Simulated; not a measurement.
# Si on Ta(100): change of the work function, part 4 of 5

Aim: the work function of Ta(100) at several coverages of Si (bridge site), and the dipole that each adsorbate carries.

Plane-wave DFT, PBE, built-in PAW (the session's first sound run).

So far, work function, upper face (eV): step 2 (the clean slab) 3.77; step 3 (46 atoms, coverage 0.111 ML, cell 3x3) 3.98; step 4 (21 atoms, coverage 0.25 ML, cell 2x2) 4.26.

### Step 5. The covered slab, k-mesh 5×5×1, coverage 0.5 ML

System of this step: Si/Ta(100). The cell holds 22 atoms: 20 Ta and 2 Si. Its edges and angles: a = 6.620 Å, b = 6.620 Å, c = 26.898 Å, α = 90.0°, β = 90.0°, γ = 90.0°. Vacuum lies along c.

Another coverage, to see how the dipoles act on each other as their distance changes.

Contents of input.yaml:

```yaml
crystal:
  lattice:
    - [6.62, 0.0, 0.0]
    - [0.0, 6.62, 0.0]
    - [0.0, 0.0, 26.8978788507]
  atoms:
    - { symbol: Ta, position: [0.0, 0.0, 0.3345988749] }
    - { symbol: Ta, position: [0.25, 0.25, 0.3961278902] }
    - { symbol: Ta, position: [0.0, 0.0, 0.4581465184] }
    - { symbol: Ta, position: [0.25, 0.25, 0.5209496129] }
    - { symbol: Ta, position: [0.0, 0.0, 0.5745899974] }
    - { symbol: Ta, position: [0.0, 0.5, 0.3345988749] }
    - { symbol: Ta, position: [0.25, 0.75, 0.3961278902] }
    - { symbol: Ta, position: [0.0, 0.5, 0.4581465184] }
    - { symbol: Ta, position: [0.25, 0.75, 0.5209496129] }
    - { symbol: Ta, position: [0.0, 0.5, 0.5745899974] }
    - { symbol: Ta, position: [0.5, 0.0, 0.3345988749] }
    - { symbol: Ta, position: [0.75, 0.25, 0.3961278902] }
    - { symbol: Ta, position: [0.5, 0.0, 0.4581465184] }
    - { symbol: Ta, position: [0.75, 0.25, 0.5209496129] }
    - { symbol: Ta, position: [0.5, 0.0, 0.5745899974] }
    - { symbol: Ta, position: [0.5, 0.5, 0.3345988749] }
    - { symbol: Ta, position: [0.75, 0.75, 0.3961278902] }
    - { symbol: Ta, position: [0.5, 0.5, 0.4581465184] }
    - { symbol: Ta, position: [0.75, 0.75, 0.5209496129] }
    - { symbol: Ta, position: [0.5, 0.5, 0.5745899974] }
    - { symbol: Si, position: [0.25, 0.0, 0.6654011251] }
    - { symbol: Si, position: [0.75, 0.5, 0.6654011251] }
kpoints:
  mp_grid: { grid: [5, 5, 1] }
hamiltonian:
  xc: pbe
scf:
  occupations: { method: fermi_dirac, width: 0.1 }
  convergence: { dr2_threshold: 1.0e-08 }
efield:
  axis: 3
  dipole_correction: true
  ramp_position: 0.97
  ramp_width: 0.06
relax:
  f_tol: 0.02
  max_steps: 60
  constraints: [{ sites: [0, 1, 5, 6, 10, 11, 15, 16] }]
output:
  bader: true
  dos: { projected: true, e_range: [-8, 4] }
  write_potential: true
  write_density: true
  volumetric_format: npy
```

Launch:

```bash
dft run input.yaml --threads 4 --pin off --max-ram 12288MiB --backend cpu --events-out ev --progress --plain --runs-dir out
```

Numbers of over 12 decimals in the logs are rounded to 6 here.

Log:

```text
[...]
Crystal: 22 atoms, lattice volume = 1178.783 Å³
Basis set: ecut = 420 eV, 22993 PW (Γ), exchange–correlation on 90×90×360 points (8 copies of the dense FFT grid, shifted against one another)
Bands: 161, of which v1, the nominal top of the filled ones, is band 134 counted from 1 (133 counted from 0)
Symmetry: 8 space group operations
[...]
2     Ta      0.1297     0.0000
     3     Ta      0.0669     0.0001
     4     Ta      0.0750     0.0009
     5     Ta     -0.1234     0.0000
     6     Ta      0.0562     0.0000
     7     Ta      0.1296     0.0000
[...]
18     Ta      0.0670     0.0001
    19     Ta      0.0749     0.0009
    20     Si     -0.4089     0.0017
    21     Si     -0.4088     0.0017
  estimated error of the sums over rays = 7.5e-4 e
[key lines of the parts left out:]
SCF converged after 8 iterations
Free energy (F): -199901.674613 eV
Fermi energy:    3.266967 eV
Dipole field:    D = -0.023559 V/Å  (p = -0.153473 e·Å, saw-weighted, corrected)
Work function:   Φ+ = 4.6019 eV   Φ− = 3.9682 eV
```

The job ended after 8.9 min (4 threads of Arm Neoverse V1, shared host; peak memory 4.3 GiB).

Step by step:

| step | energy less that of the first step (eV) | largest force component (eV/Å) |
| --- | --- | --- |
| 1 | 0.0000 | 1.9692 |
| 2 | -1.1365 | 1.5844 |
| 3 | -1.6175 | 0.3944 |
| 4 | -1.8705 | 0.4261 |
| 5 | -1.8688 | 0.6952 |
| 6 | -1.9544 | 0.0433 |
| 7 | -1.9569 | 0.0184 |

Relaxation step 5 was tried and not accepted.

Forces are held to the 8 operations that the run works with; a distortion that breaks them can't arise in this run.

The atoms that moved most (Å):

| atom | dx | dy | dz | length |
| --- | --- | --- | --- | --- |
| Si21 | 0.000 | 0.000 | -0.715 | 0.715 |
| Si22 | 0.000 | 0.000 | -0.715 | 0.715 |
| Ta15 | 0.200 | 0.000 | 0.065 | 0.210 |
| Ta5 | -0.200 | 0.000 | 0.065 | 0.210 |
| Ta10 | 0.200 | 0.000 | 0.065 | 0.210 |
| Ta20 | -0.200 | 0.000 | 0.065 | 0.210 |
| Ta9 | 0.000 | 0.080 | -0.001 | 0.080 |
| Ta14 | 0.000 | 0.080 | -0.001 | 0.080 |

Final coordinates:

```
Ta Si
1.0
     6.62000    0.00000    0.00000
     0.00000    6.62000    0.00000
     0.00000    0.00000   26.89788
Ta Si
20 2
Cartesian
  0.0000 0.0000 9.0000
  1.6550 1.6550 10.6550
  -0.0143 0.0000 12.3061
  1.6550 1.5751 14.0118
  -0.1995 0.0000 15.5206
  0.0000 3.3100 9.0000
  1.6550 4.9650 10.6550
  0.0143 3.3100 12.3061
  1.6550 5.0449 14.0118
  0.1995 3.3100 15.5206
  3.3100 0.0000 9.0000
  4.9650 1.6550 10.6550
  3.3243 0.0000 12.3061
  4.9650 1.7349 14.0118
  3.5095 0.0000 15.5206
  3.3100 3.3100 9.0000
  4.9650 4.9650 10.6550
  3.2957 3.3100 12.3061
  4.9650 4.8851 14.0118
  3.1105 3.3100 15.5206
  1.6550 0.0000 17.1833
  4.9650 3.3100 17.1833
```

The relaxation took 7 steps and lowered the energy by 2.0 eV; the largest force on the free atoms ends at 0.018 eV/Å.

The covered face has 4.60 eV, +0.84 eV against the clean one; the bare back face has moved by +0.00 eV, a measure of how thin the slab is.

### Step 6. The covered slab, k-mesh 9×9×1, coverage 1 ML

System of this step: Si/Ta(100). The cell holds 6 atoms: 5 Ta and 1 Si. Its edges and angles: a = 3.310 Å, b = 3.310 Å, c = 26.898 Å, α = 90.0°, β = 90.0°, γ = 90.0°. Vacuum lies along c.

Another coverage, to see how the dipoles act on each other as their distance changes.

input.yaml, the sections that differ from step 5:

```yaml
crystal:
  lattice:
    - [3.31, 0.0, 0.0]
    - [0.0, 3.31, 0.0]
    - [0.0, 0.0, 26.8978788507]
  atoms:
    - { symbol: Ta, position: [0.0, 0.0, 0.3345988749] }
    - { symbol: Ta, position: [0.5, 0.5, 0.3961278902] }
    - { symbol: Ta, position: [0.0, 0.0, 0.4581465184] }
    - { symbol: Ta, position: [0.5, 0.5, 0.5209496129] }
    - { symbol: Ta, position: [0.0, 0.0, 0.5745899974] }
    - { symbol: Si, position: [0.5, 0.0, 0.6654011251] }
kpoints:
  mp_grid: { grid: [9, 9, 1] }
relax:
  f_tol: 0.02
  max_steps: 60
  constraints: [{ sites: [0, 1] }]
output:
  bader: true
  write_potential: true
  write_density: true
  volumetric_format: npy
# hamiltonian, scf, efield: as in step 5
```

Log:

```text
[...]
Crystal: 6 atoms, lattice volume = 294.696 Å³
Basis set: ecut = 420 eV, 5825 PW (Γ), exchange–correlation on 48×48×360 points (8 copies of the dense FFT grid, shifted against one another)
Bands: 42, of which v1, the nominal top of the filled ones, is band 35 counted from 1 (34 counted from 0)
Symmetry: 4 space group operations
[...]
- { symbol: Ta, position: [0.0, 0.0, 0.578776] }
    - { symbol: Si, position: [0.500000, 0.0, 0.651659] }
--- Bader charges: 6 sites ---
  site symbol  charge [e]  shift [e]
     0     Ta     -0.1310     0.0000
     1     Ta      0.0668     0.0000
     2     Ta      0.1201     0.0000
     3     Ta      0.0350     0.0000
     4     Ta      0.1851     0.0016
     5     Si     -0.2760     0.0016
  estimated error of the sums over rays = 9.7e-4 e
[key lines of the parts left out:]
SCF converged after 7 iterations
Free energy (F): -50293.157869 eV
Fermi energy:    3.573420 eV
Dipole field:    D = -0.028789 V/Å  (p = -0.046886 e·Å, saw-weighted, corrected)
Work function:   Φ+ = 4.7361 eV   Φ− = 3.9617 eV
```

It took 56 s on 4 threads; peak memory 0.69 GiB; 3.6 min of CPU time.

The steps of the relaxation:

| step | energy less that of the first step (eV) | largest force component (eV/Å) |
| --- | --- | --- |
| 1 | 0.0000 | 1.8344 |
| 2 | -0.3144 | 0.5724 |
| 3 | -0.3794 | 0.2521 |
| 4 | -0.3843 | 0.1194 |
| 5 | -0.3874 | 0.0090 |

The run keeps the 4 symmetry operations that it works with, so distortions that break them were not tested.

The atoms that moved most (Å):

| atom | dx | dy | dz | length |
| --- | --- | --- | --- | --- |
| Si6 | 0.000 | 0.000 | -0.370 | 0.370 |
| Ta5 | 0.000 | 0.000 | 0.113 | 0.113 |
| Ta4 | 0.000 | 0.000 | -0.013 | 0.013 |
| Ta3 | 0.000 | 0.000 | -0.006 | 0.006 |

The relaxed structure:

```xyz
6
Lattice="3.3100 0.0000 0.0000 0.0000 3.3100 0.0000 0.0000 0.0000 26.8979" Properties=species:S:1:pos:R:3
Ta    0.0000    0.0000    9.0000
Ta    1.6550    1.6550   10.6550
Ta    0.0000    0.0000   12.3174
Ta    1.6550    1.6550   13.9990
Ta    0.0000    0.0000   15.5678
Si    1.6550    0.0000   17.5282
```

The relaxation took 5 steps and lowered the energy by 0.39 eV; the largest force on the free atoms ends at 0.0090 eV/Å.

The covered face has 4.74 eV, +0.97 eV against the clean one; the bare back face has moved by -0.00 eV, a measure of how thin the slab is.

### Step 7. Work function against coverage

This step: plane-wave DFT, PBE, built-in PAW; work function against coverage.

The runs are now put side by side.

This step gave:

| Quantity | Value |
| --- | --- |
| work function of the clean face | 3.765 eV |
| largest change of the work function | 0.9706 eV |

The work function of the covered face by coverage:

| coverage (adsorbates/nm²) | work function of the covered face (eV) |
| --- | --- |
| 0.00 | 3.77 |
| 1.01 | 3.98 |
| 2.28 | 4.26 |
| 4.56 | 4.60 |
| 9.13 | 4.74 |

The dipole per adsorbate comes from the change of the cell's dipole. Coverage, by row:

| coverage (1/nm²) | coverage (ML) | work function (eV) | change (eV) | dipole per adsorbate, positive end outwards (debye) | mean height of the added atoms over the highest substrate atom (Å) |
| --- | --- | --- | --- | --- | --- |
| 1.014 | 0.1111 | 3.977 | 0.2114 | -0.546 | 1.472 |
| 2.282 | 0.25 | 4.263 | 0.497 | -0.57 | 1.629 |
| 4.564 | 0.5 | 4.602 | 0.8364 | -0.484 | 1.663 |
| 9.127 | 1 | 4.736 | 0.9706 | -0.283 | 1.96 |

### Step 8. The slab at 0.25 ML, atoms frozen

This step: plane-wave DFT, PBE, built-in PAW.

System of this step: Si/Ta(100). The cell holds 21 atoms: 20 Ta and 1 Si. Its edges and angles: a = 6.620 Å, b = 6.620 Å, c = 26.898 Å, α = 90.0°, β = 90.0°, γ = 90.0°. Vacuum lies along c.

To see where the charge goes, the covered slab, the bare substrate and the adsorbate layer are each run at the same frozen positions and on the same grid.

Contents of input.yaml:

```yaml
crystal:
  lattice:
    - [6.62, 0.0, 0.0]
    - [0.0, 6.62, 0.0]
    - [0.0, 0.0, 26.8978788507]
  atoms:
    - { symbol: Ta, position: [0.0, 0.0, 0.3345988749] }
    - { symbol: Ta, position: [0.25, 0.25, 0.3961278902] }
    - { symbol: Ta, position: [0.0039970077, 0.0, 0.4576045051] }
    - { symbol: Ta, position: [0.25, 0.2459851114, 0.5239578832] }
    - { symbol: Ta, position: [-0.0329354902, 0.0, 0.5765844402] }
    - { symbol: Ta, position: [0.0, 0.5, 0.3345988749] }
    - { symbol: Ta, position: [0.25, 0.75, 0.3961278902] }
    - { symbol: Ta, position: [0.0053304921, 0.5, 0.458223856] }
    - { symbol: Ta, position: [0.25, 0.7540148886, 0.5239578832] }
    - { symbol: Ta, position: [-0.0052758456, 0.5, 0.5747991685] }
    - { symbol: Ta, position: [0.5, 0.0, 0.3345988749] }
    - { symbol: Ta, position: [0.75, 0.25, 0.3961278902] }
    - { symbol: Ta, position: [0.4960029923, 0.0, 0.4576045051] }
    - { symbol: Ta, position: [0.75, 0.2571345365, 0.5183560499] }
    - { symbol: Ta, position: [0.5329354902, 0.0, 0.5765844402] }
    - { symbol: Ta, position: [0.5, 0.5, 0.3345988749] }
    - { symbol: Ta, position: [0.75, 0.75, 0.3961278902] }
    - { symbol: Ta, position: [0.4946695079, 0.5, 0.458223856] }
    - { symbol: Ta, position: [0.75, 0.7428654635, 0.5183560499] }
    - { symbol: Ta, position: [0.5052758456, 0.5, 0.5747991685] }
    - { symbol: Si, position: [0.25, 0.0, 0.6371644175] }
kpoints:
  mp_grid: { grid: [5, 5, 1] }
hamiltonian:
  xc: pbe
scf:
  occupations: { method: fermi_dirac, width: 0.1 }
  convergence: { dr2_threshold: 1.0e-08 }
efield:
  axis: 3
  dipole_correction: true
  ramp_position: 0.97
  ramp_width: 0.06
output:
  write_potential: true
  write_density: true
  volumetric_format: npy
```

Log:

```text
[...]
Crystal: 21 atoms, lattice volume = 1178.783 Å³
Basis set: ecut = 420 eV, 22993 PW (Γ)
Bands: 159, of which v1, the nominal top of the filled ones, is band 132 counted from 1 (131 counted from 0)
Symmetry: 4 space group operations
[...]
k-points: 9 of 25
[...]
SCF iter   1: F=—  HF=-199266.731913 eV  |F-HF|=—  |Δ(HF+E_count)|=         —  Δρ=6.62e-3  dr2=6.77e0  ethr=1.77e-3  p=-0.149 e·Å  D=-2.28e-2 V/Å  ΔV_dip=0.61 eV  dr2_dipole=8.18e-2  V_vac-E_F(+/−)=4.67/4.06 eV  ⟨swp⟩=11.2  Hψ=7580  notcnv=0
[...]
SCF iter  10: F=-199266.455759 eV  HF=-199266.455759 eV  |F-HF|=1.46e-10  |Δ(HF+E_count)|=   9.84e-9  Δρ=2.91e-7  dr2=2.37e-9  ethr=3.79e-12  p=-0.070 e·Å  D=-1.08e-2 V/Å  ΔV_dip=0.29 eV  dr2_dipole=9.87e-11  V_vac-E_F(+/−)=4.26/3.97 eV  ⟨swp⟩=9.3  Hψ=4135  notcnv=0
SCF 1 converged in 10 iterations: F = -199266.455759 eV  dr2 = 2.37e-9
[...]
SCF converged after 10 iterations
Free energy (F): -199266.455759 eV
[...]
Internal energy: -199265.779405 eV  (E = F + TS)
E sigma→0 (E₀):  -199266.117582 eV
Entropy (-TS):   -0.676354 eV (-32.207 meV/atom)
Fermi energy:    3.234592 eV
Dipole field:    D = -0.010812 V/Å  (p = -0.070435 e·Å, saw-weighted, corrected)
Work function:   Φ+ = 4.2624 eV   Φ− = 3.9716 eV
[...]
--- Band table (eV; the first three rows and the last of 9) ---
  k-point 0: bands = [... 128 lower, 3.1402, 3.1891, 3.4604, 3.4930, 3.6921, 3.6951, 3.8803, 3.8869, ... 23 higher]
  k-point 1: bands = [... 128 lower, 3.0940, 3.1216, 3.4140, 3.4594, 3.4682, 3.5029, 3.5646, 3.7443, ... 23 higher]
  k-point 2: bands = [... 128 lower, 2.9338, 3.0309, 3.0987, 3.1952, 3.3743, 3.4353, 3.4389, 3.5387, ... 23 higher]
  k-point 8: bands = [... 128 lower, 2.4272, 2.4820, 2.6134, 2.6384, 2.8359, 2.9064, 3.4054, 3.5246, ... 23 higher]
```

The job ended after 93 s (4 threads; peak memory 4.2 GiB).

Numbers from this step:

| Item | Value |
| --- | --- |
| energy at zero smearing | -199266.1176 eV |
| work function, upper face | 4.262 eV |
| work function, lower face | 3.972 eV |
| dipole along the normal | -0.07043 e·Å |
| step between the vacuum levels | 0.2908 eV |

The work function of the upper face is 4.26 eV.

### Step 9. The substrate of the 0.25 ML cell alone

System of this step: Si/Ta(100), substrate alone, atoms held. The cell holds 20 atoms: 20 Ta. Cell: a = 6.620 Å, b = 6.620 Å, c = 26.898 Å, α = 90.0°, β = 90.0°, γ = 90.0°. Vacuum lies along c.

The second part, atoms unmoved.

input.yaml, as its differences from that of step 8:

```diff
@@ -26,3 +26,2 @@
     - { symbol: Ta, position: [0.5052758456, 0.5, 0.5747991685] }
-    - { symbol: Si, position: [0.25, 0.0, 0.6371644175] }
 kpoints:
```

Log:

```text
[...]
Crystal: 20 atoms, lattice volume = 1178.783 Å³
Basis set: ecut = 420 eV, 22993 PW (Γ)
Bands: 156, of which v1, the nominal top of the filled ones, is band 130 counted from 1 (129 counted from 0)
Symmetry: 4 space group operations
[...]
k-points: 9 of 25
[...]
SCF iter   1: F=—  HF=-198631.153583 eV  |F-HF|=—  |Δ(HF+E_count)|=         —  Δρ=7.49e-3  dr2=1.00e1  ethr=1.77e-3  p=-0.024 e·Å  D=-3.70e-3 V/Å  ΔV_dip=0.10 eV  dr2_dipole=4.21e-1  V_vac-E_F(+/−)=4.15/4.05 eV  ⟨swp⟩=14.3  Hψ=7402  notcnv=0
[...]
SCF iter  10: F=-198630.765052 eV  HF=-198630.765052 eV  |F-HF|=5.82e-10  |Δ(HF+E_count)|=   9.05e-9  Δρ=5.01e-7  dr2=6.50e-9  ethr=3.85e-12  p=0.036 e·Å  D=5.55e-3 V/Å  ΔV_dip=-0.15 eV  dr2_dipole=3.22e-11  V_vac-E_F(+/−)=3.81/3.96 eV  ⟨swp⟩=8.4  Hψ=5421  notcnv=0
SCF 1 converged in 10 iterations: F = -198630.765052 eV  dr2 = 6.50e-9
[...]
SCF converged after 10 iterations
Free energy (F): -198630.765052 eV
[...]
Internal energy: -198630.108389 eV  (E = F + TS)
E sigma→0 (E₀):  -198630.436720 eV
Entropy (-TS):   -0.656663 eV (-32.833 meV/atom)
Fermi energy:    3.233637 eV
Dipole field:    D = 0.005548 V/Å  (p = 0.036139 e·Å, saw-weighted, corrected)
Work function:   Φ+ = 3.8125 eV   Φ− = 3.9617 eV
[...]
--- Band table (eV; the first three rows and the last of 9) ---
  k-point 0: bands = [... 126 lower, 3.1601, 3.1870, 3.2473, 3.6845, 3.6927, 3.7324, 3.7717, 3.8871, ... 22 higher]
  k-point 1: bands = [... 126 lower, 3.1215, 3.1906, 3.3277, 3.3776, 3.4729, 3.4973, 3.5820, 3.7600, ... 22 higher]
  k-point 2: bands = [... 126 lower, 2.9245, 3.0566, 3.1130, 3.1185, 3.3408, 3.4472, 3.5232, 3.5682, ... 22 higher]
  k-point 8: bands = [... 126 lower, 2.4481, 2.4729, 2.6107, 2.6218, 2.7604, 3.0018, 3.3245, 3.5746, ... 22 higher]
```

Run time: 93 s. Hardware: 4 threads; peak memory 4 GiB.

Numbers from this step:

```
energy at zero smearing        : -198630.4367 eV
work function, upper face      : 3.812 eV
work function, lower face      : 3.962 eV
dipole along the normal        : 0.03614 e·Å
step between the vacuum levels : -0.1492 eV
```

The work function of the upper face is 3.81 eV.

### Step 10. The adsorbate layer of the 0.25 ML cell alone

System of this step: Si/Ta(100), adsorbate layer alone, atoms held. The cell holds 1 atom: 1 Si. Cell: a = 6.620 Å, b = 6.620 Å, c = 26.898 Å, α = 90.0°, β = 90.0°, γ = 90.0°. Vacuum lies along c.

The third part; a free layer of atoms may carry a moment, so spin is on.

input.yaml, the sections that differ from step 9:

```yaml
crystal:
  lattice:
    - [6.62, 0.0, 0.0]
    - [0.0, 6.62, 0.0]
    - [0.0, 0.0, 26.8978788507]
  atoms:
    - { symbol: Si, position: [0.25, 0.0, 0.6371644175], spin: 1.0 }
magnetization:
  spin_polarized: true
# kpoints, hamiltonian, scf, efield, output: as in step 9
```

Log:

```text
[...]
Crystal: 1 atoms, lattice volume = 1178.783 Å³
Basis set: ecut = 420 eV, 22993 PW (Γ)
Bands: 7, of which v1, the nominal top of the filled ones, is band 2 counted from 1 (1 counted from 0)
Symmetry: 8 space group operations
k-points: 6 of 25
[...]
Starting moments: Σ|m| = 1 μB on 1 of 1 site
[...]
SCF iter   8: F=—  HF=-631.394306 eV  |F-HF|=—  |Δ(HF+E_count)|=   1.01e-6  Δρ=2.60e-5 (↑2.60e-5 ↓9.32e-6)  dr2=2.28e-5  dr2_m=8.52e-7  M=2.000 μB ∫|m|=2.000 μB  β_m=1.20  ethr=6.19e-7  p=0.000 e·Å  D=6.87e-7 V/Å  ΔV_dip=-0.00 eV  dr2_dipole=7.88e-14  V_vac-E_F(+/−)=4.57/4.57 eV  ⟨swp⟩=1.5  Hψ=98  notcnv=0
[...]
spin-set hold released at iteration 8 (site moments contracting): the magnetisation degrees of freedom join the quasi-Newton model from the next iteration; the mixer history was flushed
SCF iter   9: F=—  HF=-631.394299 eV  |F-HF|=—  |Δ(HF+E_count)|=   7.41e-6  Δρ=1.87e-5 (↑1.87e-5 ↓1.17e-5)  dr2=1.64e-5  dr2_m=1.77e-7  M=2.000 μB ∫|m|=2.000 μB  β_m=1.20  ethr=5.71e-7  p=0.000 e·Å  D=6.40e-7 V/Å  ΔV_dip=-0.00 eV  dr2_dipole=4.25e-15  V_vac-E_F(+/−)=4.57/4.57 eV  ⟨swp⟩=1.5  Hψ=90  notcnv=0  κ⁻¹=1.0e0(r=1)
density mixer auto → broyden: no gap read (density of states about μ 1.45 of a free-electron gas's, 20 screened modes)
SCF iter  10: F=—  HF=-631.394290 eV  |F-HF|=—  |Δ(HF+E_count)|=   8.74e-6  Δρ=1.14e-5 (↑1.14e-5 ↓8.71e-6)  dr2=4.94e-7  dr2_m=1.05e-6  M=2.000 μB ∫|m|=2.000 μB  β_m=1.20  ethr=4.10e-7  p=0.000 e·Å  D=6.08e-7 V/Å  ΔV_dip=-0.00 eV  dr2_dipole=3.94e-15  V_vac-E_F(+/−)=4.56/4.56 eV  ⟨swp⟩=2.0  Hψ=114  notcnv=0  κ⁻¹=3.1e-2(r=2)
[...]
SCF iter  17: F=-631.394298 eV  HF=-631.394298 eV  |F-HF|=9.91e-11  |Δ(HF+E_count)|=  7.67e-11  Δρ=9.53e-9 (↑9.53e-9 ↓6.51e-9)  dr2=1.13e-12  dr2_m=1.23e-13  M=2.000 μB ∫|m|=2.000 μB  ethr=1.00e-12  p=0.000 e·Å  D=5.98e-7 V/Å  ΔV_dip=-0.00 eV  dr2_dipole=6.20e-18  V_vac-E_F(+/−)=4.56/4.56 eV  ⟨swp⟩=1.0  Hψ=221  notcnv=0
SCF 1 converged in 17 iterations: F = -631.394298 eV  dr2 = 1.13e-12
[...]
this state was not tested for a lower state beside it, because the mixer in use, unlike msr1, does not test its closes by its own steps (another_mixer; see scf.mixing.algorithm and scf.lower_state_search)
SCF converged after 17 iterations
an eigenvalue changed by more than its tolerance at an iteration that met the thresholds in force, so the SCF went on 1 time: the last check found none over its tolerance
Magnetization: 2.0000 μB (3.0000 up, 1.0000 down)
Absolute magnetization: 2.0000 μB (∫|ρ↑−ρ↓|, with the PAW one-centre terms)
[...]
Per-site moments (μB) at R_I (Å): [(1.947125, 2.73075)]
Free energy (F): -631.394298 eV
[...]
Internal energy: -631.209260 eV  (E = F + TS)
E sigma→0 (E₀):  -631.301779 eV
Entropy (-TS):   -0.185038 eV (-185.038 meV/atom)
Fermi energy:    -4.355799 eV
Dipole field:    D = 0.000001 V/Å  (p = 0.000004 e·Å, saw-weighted, corrected)
Work function:   Φ+ = 4.5643 eV   Φ− = 4.5643 eV
[...]
--- Band table (eV; the first three rows and the last of 12) ---
[...]
```

Wall time 7.9 s (4 threads); peak memory 1 GiB; 28 s of CPU time.

This step gave:

```yaml
energy_at_zero_smearing: -631.3018 eV
total_moment: 2.000 μB
site_moments: 1.947 μB
work_function_upper_face: 4.564 eV
dipole_along_the_normal: 3.90e-6 e·Å
```

Site moment by atom:

| atom | site moment (μB) |
| --- | --- |
| Si1 | 1.95 |

The free layer carries a moment of 2.0 μB a cell.

[end of part 4 of 5]

[Logs are printed without paths, hosts, clocks, repeated set-up lines and the standing remarks that a program may print on its own settings, such as how far it seeks lower states.]

[Hosts, paths, dates, database ids (printed as entryN), source tags and the programs' standing remarks are cut or masked in the printed files.]

[Maps of the electrostatic potential energy from the program leave out the sawtooth potential of an applied field or a dipole correction, so their vacuum need not be flat; planar profiles and work functions include it.]
